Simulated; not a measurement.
# Amorphous B2O3: valence band and core levels

Wanted: XPS lines and valence band of amorphous B2O3, from a random start taken through short hot and cool dynamics.

Calculated with an electronic-structure code; DFT, PBEsol, plane-wave PAW, scalar-relativistic; PAW set soft_1.

### Step 1. Starting point

The cell holds 35 atoms: 14 B and 21 O. Its edges and angles: a = 7.591 Å, b = 7.591 Å, c = 7.591 Å, α = 90.0°, β = 90.0°, γ = 90.0°. How the cell was made: glass; density 1.85 g/cm³; hottest run set to 2600 K; random start, relaxed, three short dynamics runs, relaxed.

### Step 2. Relaxation

Random starting positions are first pushed apart, with loose settings.

File input.yaml:

```yaml
crystal:
  lattice:
    - [7.5910226672, 0.0, 0.0]
    - [0.0, 7.5910226672, 0.0]
    - [0.0, 0.0, 7.5910226672]
  atoms:
    - { symbol: B, position: [0.8050029237, 0.8079407897, 0.515325561] }
    - { symbol: B, position: [0.2858013801, 0.0539307024, 0.3833688808] }
    - { symbol: B, position: [0.4084732054, 0.0452751939, 0.0487577107] }
    - { symbol: B, position: [0.9991761151, 0.6523691116, 0.2345102017] }
    - { symbol: B, position: [0.8442310376, 0.3924046643, 0.4930230187] }
    - { symbol: B, position: [0.6766893518, 0.060802713, 0.5555961169] }
    - { symbol: B, position: [0.679181533, 0.8700885023, 0.2273185252] }
    - { symbol: B, position: [0.8954482394, 0.872195468, 0.0185172177] }
    - { symbol: B, position: [0.806215331, 0.3164520874, 0.1490385835] }
    - { symbol: B, position: [0.6985119903, 0.4485441008, 0.798939491] }
    - { symbol: B, position: [0.2355164573, 0.3197846543, 0.7998795261] }
    - { symbol: B, position: [0.5070681389, 0.5063850014, 0.2361941284] }
    - { symbol: B, position: [0.3994252616, 0.9364420618, 0.5561597755] }
    - { symbol: B, position: [0.2401353283, 0.74142167, 0.6743897149] }
    - { symbol: O, position: [0.6842052124, 0.4638243601, 0.2218885592] }
    - { symbol: O, position: [0.9410009752, 0.991676717, 0.7236762547] }
    - { symbol: O, position: [0.808843809, 0.1528650231, 0.7128902626] }
    - { symbol: O, position: [0.4794877518, 0.9585229998, 0.3172778403] }
    - { symbol: O, position: [0.6314361061, 0.9349610942, 0.9236765848] }
    - { symbol: O, position: [0.3273498133, 0.9888610256, 0.1876749402] }
    - { symbol: O, position: [0.823252018, 0.1572594871, 0.4050986529] }
    - { symbol: O, position: [0.0734733118, 0.8580389312, 0.828798071] }
    - { symbol: O, position: [0.1397892985, 0.5271064766, 0.2581414969] }
    - { symbol: O, position: [0.0572585967, 0.0027452064, 0.1951595216] }
    - { symbol: O, position: [0.3416751841, 0.928113421, 0.8897282885] }
    - { symbol: O, position: [0.4805010166, 0.4547598186, 0.6669930439] }
    - { symbol: O, position: [0.8587549025, 0.3372975057, 0.7936545278] }
    - { symbol: O, position: [0.5013572044, 0.6907757712, 0.6973134824] }
    - { symbol: O, position: [0.2136351343, 0.2032146071, 0.0489655818] }
    - { symbol: O, position: [0.2172114022, 0.6009473694, 0.8860751614] }
    - { symbol: O, position: [0.3495038077, 0.3664047989, 0.4167417331] }
    - { symbol: O, position: [0.3757000415, 0.7067742045, 0.34163401] }
    - { symbol: O, position: [0.3161213493, 0.4943018992, 0.0504504137] }
    - { symbol: O, position: [0.0429925649, 0.5299633264, 0.4771744759] }
    - { symbol: O, position: [0.5247406088, 0.5630382204, 0.4917838796] }
kpoints:
  mp_grid: { grid: [1, 1, 1] }
scf:
  occupations: { method: fermi_dirac, width: 0.1 }
  n_extra_bands: 23
hamiltonian:
  xc: pbesol
  pseudopotentials: { kind: paw, paw: { folder: soft_1 }, xc_functional: pbe }
output:
  forces: true
basis:
  ecutwfc: 320
relax:
  f_tol: 0.2
  max_steps: 25
```

Command:

```sh
$ dft run input.yaml --threads 8 --pin off --max-ram 23552MiB --backend cpu --events-out ev --progress --plain --runs-dir out
```

Numbers of over 12 decimals in the logs are rounded to 6 here.

Output:

```text
Warning: basis.ecutwfc = 320 eV is below the records' recommended 420 eV, and the density's cutoff is lower with it unless basis.ecutrho_ratio is high enough to keep the records' density cutoff: compare with a run at a higher cutoff
scf.n_extra_bands = 23 over 84 filled bands (N_el = 168.0): the run solves 107 bands
Engine: dft, aarch64-unknown-linux-gnu
Pseudopotentials: kind: paw
Pseudopotential: B, paw, valence charge 3, recommended cutoff 420 eV (normal), soft_1/B.paw
Pseudopotential: O, paw, valence charge 6, recommended cutoff 420 eV (normal), soft_1/O.paw
Functional definition: PBEsol
  exchange = pbesol_x
  correlation = pbesol_c
Crystal: 35 atoms, lattice volume = 437.422 Å³
Basis set: ecut = 320 eV, 5695 PW (Γ), exchange–correlation on 90×90×90 points (8 copies of the dense FFT grid, shifted against one another)
Bands: 107, of which v1, the nominal top of the filled ones, is band 84 counted from 1 (83 counted from 0)
Symmetry: 1 space group operations
Space group: P1 (ITA 1), of the structure as read, at distance tolerance 7.6e-5 Å
k-points: 1
Non-local potential: B, projectors of the file, l = 0: 2, l = 1: 2, l = 2: 1
Non-local potential: O, projectors of the file, l = 0: 2, l = 1: 2, l = 2: 1
PAW form: soft (Blöchl's): semilocal exchange-correlation on the pseudo side does not see the compensation charge
PAW frozen core: B, regenerated for the run's functional, and the local potential with it (the file was generated under x = pbe(κ = 0.804, μ = 0.219515), c = pbe(β = 0.066725))
PAW frozen core: O, regenerated for the run's functional, and the local potential with it (the file was generated under x = pbe(κ = 0.804, μ = 0.219515), c = pbe(β = 0.066725))
PAW one-centre angular grid: B, 110 points (default); XC on 64 Gauss nodes
PAW one-centre angular grid: O, 110 points (default); XC on 64 Gauss nodes
Initial density: superposition of atomic densities (chi_scale 0.1, normalization cell, long waves kept (reshape's long-wave potential 0.84 eV rms))
Initial wavefunctions: pseudopotential atomic-orbital guess
Functional: x = pbesol(κ = 0.804, μ = 0.123457), c = pbesol(β = 0.046)
SCF iter   1: F=—  HF=-13825.358501 eV  |F-HF|=—  |Δ(HF+E_count)|=         —  Δρ=1.18e-1  dr2=1.19e2  ethr=3.10e-3  ⟨swp⟩=5.0  Hψ=394  notcnv=0
preconditioner: auto → LDOS  [insulator: Δε(μ)=0.333 eV  Ē_g=9.111 eV  σ=0.100 eV  W_gap=0.54  n_scr=80 (ndim 8)  ℏωp=22.9 eV  f_vac=0.027  D(μ)=16.94/eV (n_scr^D=146)  ε∞_Penn≈7.3  β→1.0]
SCF iter   2: F=—  HF=-13821.506947 eV  |F-HF|=—  |Δ(HF+E_count)|=    3.85e0  Δρ=1.40e-1  dr2=1.31e2  ethr=3.10e-3  ⟨swp⟩=7.0  Hψ=335  notcnv=0
SCF iter   3: F=—  HF=-13812.381289 eV  |F-HF|=—  |Δ(HF+E_count)|=    9.13e0  Δρ=3.19e-2  dr2=5.91e0  ethr=3.10e-3  ⟨swp⟩=4.0  Hψ=242  notcnv=0  defer=1
[...]
relax step   5: F+E_penalty+E_count = -13860.63402691 eV  Δ(F+E_penalty+E_count) = -1.283e1 eV  max|allowed force component| = 6.342e0 eV/Å  Δτ_max = 0.1953 Å  (10 SCF iters, dr2 threshold 1.00e-4 eV, accepted)
relax step  10: F+E_penalty+E_count = -13892.08634342 eV  Δ(F+E_penalty+E_count) = -3.887e0 eV  max|allowed force component| = 3.291e0 eV/Å  Δτ_max = 0.1941 Å  (14 SCF iters, dr2 threshold 1.00e-4 eV, accepted)
relax step  15: F+E_penalty+E_count = -13901.12046043 eV  Δ(F+E_penalty+E_count) = -1.519e0 eV  max|allowed force component| = 1.708e0 eV/Å  Δτ_max = 0.1938 Å  (12 SCF iters, dr2 threshold 1.00e-4 eV, accepted)
relax step  20: F+E_penalty+E_count = -13905.77952813 eV  Δ(F+E_penalty+E_count) = -7.569e-1 eV  max|allowed force component| = 2.417e0 eV/Å  Δτ_max = 0.1969 Å  (10 SCF iters, dr2 threshold 1.00e-4 eV, accepted)
relax step  25: F+E_penalty+E_count = -13909.08480283 eV  Δ(F+E_penalty+E_count) = -4.270e-1 eV  max|allowed force component| = 3.323e0 eV/Å  Δτ_max = 0.1947 Å  (17 SCF iters, accepted)
Step failed. What follows is not a result of the run: it is the report of the last solve that finished, which converged after 17 SCF iterations.
Free energy (F): -13909.084803 eV
Harris-Foulkes:  -13909.084803 eV  (|F-HF|=2.39e-8)
Internal energy: -13908.779899 eV  (E = F + TS)
E sigma→0 (E₀):  -13908.932351 eV
Entropy (-TS):   -0.304904 eV (-8.712 meV/atom)
Fermi energy:    1.637454 eV
--- Per-component energies (eV) ---
  E_band       = -1210.178833
  E_kinetic    = 4242.738620
  E_local      = -12958.113136  (includes V_loc(G=0)·N_el)
  E_nonlocal   = 1201.344105
  E_hartree    = 4830.018738
  E_xc         = -1919.197397
  E_vxc        = -2413.391830  (∫ρ·V_xc dr)
  E_paw        = -4343.095579  (= ΣΔE_a)
  E_vpaw       = -942.841355  (= ΣTr[D̂ρ^β])
  E_aug_tail   = 0.045950  (compensation charges beyond the density's cutoff)
  E_ewald      = -4963.468197
  E_core_change = 0.946999  (= ΣΔE_core)
  E_smearing   = -0.304904  (= −TS)
  E_closure    = -0.000000  (closes the sum)
  Σ components = -13909.084803   (vs F -13909.084803, Δ=0.00e0)
--- Forces (eV/Å), atoms counted from 1 ---
  atom   1  B      0.17369827    -0.17411979     0.04161065
  atom   2  B      0.01580159     0.10313425    -0.11427864
  atom   3  B      0.11433821     0.21342549    -0.10896203
  atom   4  B      0.18008355    -0.14356236    -0.21954332
  atom   5  B     -0.09690479     0.81309712     0.33768309
  atom   6  B      0.05501904     0.21281106    -0.28752043
  atom   7  B     -0.16646831    -0.08030390    -0.02779998
  atom   8  B      0.20557709     0.13153657     0.34461689
[...]
atom  32  O     -0.25839568     0.19729176    -0.18741857
  atom  33  O     -0.11420900     0.03372709    -0.13776253
  atom  34  O     -0.20637352    -0.24051282    -0.00952780
  atom  35  O     -0.14470575     0.02290109    -0.12075926
  max |Σ_I F_I| component: 1.92e-4 eV/Å
End of that report.
Error: geometry relaxation did not converge after 25 steps: max|allowed force component| = 3.32e0 eV/Å (threshold 2.0e-1). Raise `relax.max_steps` over both its present limit and 25, loosen `relax.f_tol`, or start from a geometry closer to equilibrium. Where this run's directory can be resumed (`checkpoint.write`), a resume goes on for up to `relax.max_steps` more
```

Run time: 21 s. Hardware: 8 threads of Arm Neoverse V2, shared host; peak memory 0.52 GiB.

No converged result was reached; the numbers in the log don't describe the system.

The program's message: “Error: geometry relaxation did not converge after 25 steps: max|allowed force component| = 3.32e0 eV/Å (threshold 2.0e-1). Raise `relax.max_steps` over both its present limit and 25, loosen `relax.f_t …”

[end of part 1 of 7]

[Logs are printed without paths, hosts, clocks, repeated set-up lines and the standing remarks that a program may print on its own settings, such as how far it seeks lower states.]

[Hosts, paths, dates, database ids (printed as entryN), source tags and the programs' standing remarks are cut or masked in the printed files.]

[Maps of the electrostatic potential energy from the program leave out the sawtooth potential of an applied field or a dipole correction, so their vacuum need not be flat; work functions include it.]
